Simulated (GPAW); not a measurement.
# Ga chain with one P atom in line: current against bias, fitted and tested on a withheld row

System: Ga chain with one P atom in line, 12 Ga and 1 P in the cell. Cell as run: a = 9.000, b = 9.000, c = 32.572 Å, angles 90.0, 90.0, 90.0°, 13 atoms. From the study “A Ga chain with one P atom in line: relaxation, then transmission at several levels”.

Method: GPAW LCAO, PAW setups; relaxation of the junction within the symmetry of its start, lead ends held; GPAW LCAO, PAW setups; Landauer transmission from Green's functions with principal layers (ASE), zero bias (GPAW 26.7.0). Settings shared by all rows: DZP basis, PBE, grid spacing 0.2 Å, smearing width 0.1 eV, energies (-2, 2, 0.025) eV, broadening 0.0001 eV, 1×1×3 SCF mesh, 15 k-points along the leads, period 7.65 Å, temperature 300 K. The leads kept an estimated spacing and the cell its length, so the junction may be under some tension or compression. The geometry comes from the orbital basis, which tends to overbind, and kept the symmetry of the start, so a structure of lower symmetry may lie lower. The run had no spin polarisation, so a magnetic state, which chains and small molecules with open shells often have, wasn't tested. The currents use the zero-bias T(E) throughout, which holds only while the bias is small against the distance to the nearest feature.

Current through one cell, from the zero-bias transmission. not self-consistent under bias; the bias window is split evenly.

Computed values, one withheld:

| bias (V) | current (μA) |
| --- | --- |
| 0.1 | 12.6 |
| 0.2 | 24.8 |
| 0.5 | 57.7 |
| 1 | ? |
| 1.5 | 153.8 |
| 2 | 205.3 |

**Question.** What current should the row at bias = 1 V hold? Fit a suitable law to the other rows.

**Law.** With a transmission fixed at zero bias and a window split evenly, the current is odd in the bias: the first term is the conductance and the next ones follow the change of the transmission across the window. In symbols, I = c1 V + c3 V³ + c5 V⁵, with current in μA.

**Fit.** Least squares on 5 rows gives c1 = 119.488, c3 = -11.843 and c5 = 1.9086.

| bias (V) | computed | fit | computed − fit |
| --- | --- | --- | --- |
| 0.1 | 12.6 | 11.94 | 0.66 |
| 0.2 | 24.8 | 23.80 | 1.00 |
| 0.5 | 57.7 | 58.32 | -0.62 |
| 1.5 | 153.8 | 153.76 | 0.04 |
| 2 | 205.3 | 205.31 | -0.01 |

In this fit the linear term is a conductance of 1.54 G₀ (G₀ = 77.48 μS).

**Prediction.** At bias = 1 V the law predicts 109.55 μA. The computed value is 105.3 μA, 4.25 below the prediction (3.9 % of it). The row lies between fitted rows, so this is an interpolation. The miss is 7 times the rms residual of the fit, 0.60.

So the prediction fails: the law follows the fitted rows but not this one.

Cost of the run (GPAW, transmission, PBE, LCAO, Ga12P, 13 atoms, k-mesh 1×1×3, basis dzp, transverse mesh 1×1): 77 s of wall time on 1 thread of Intel Xeon Platinum 8259CL at 2.50GHz (Skylake/Cascade Lake), shared host.

[Hosts, paths, dates, database ids (printed as entryN), source tags and the programs' standing remarks are cut or masked in the printed files.]
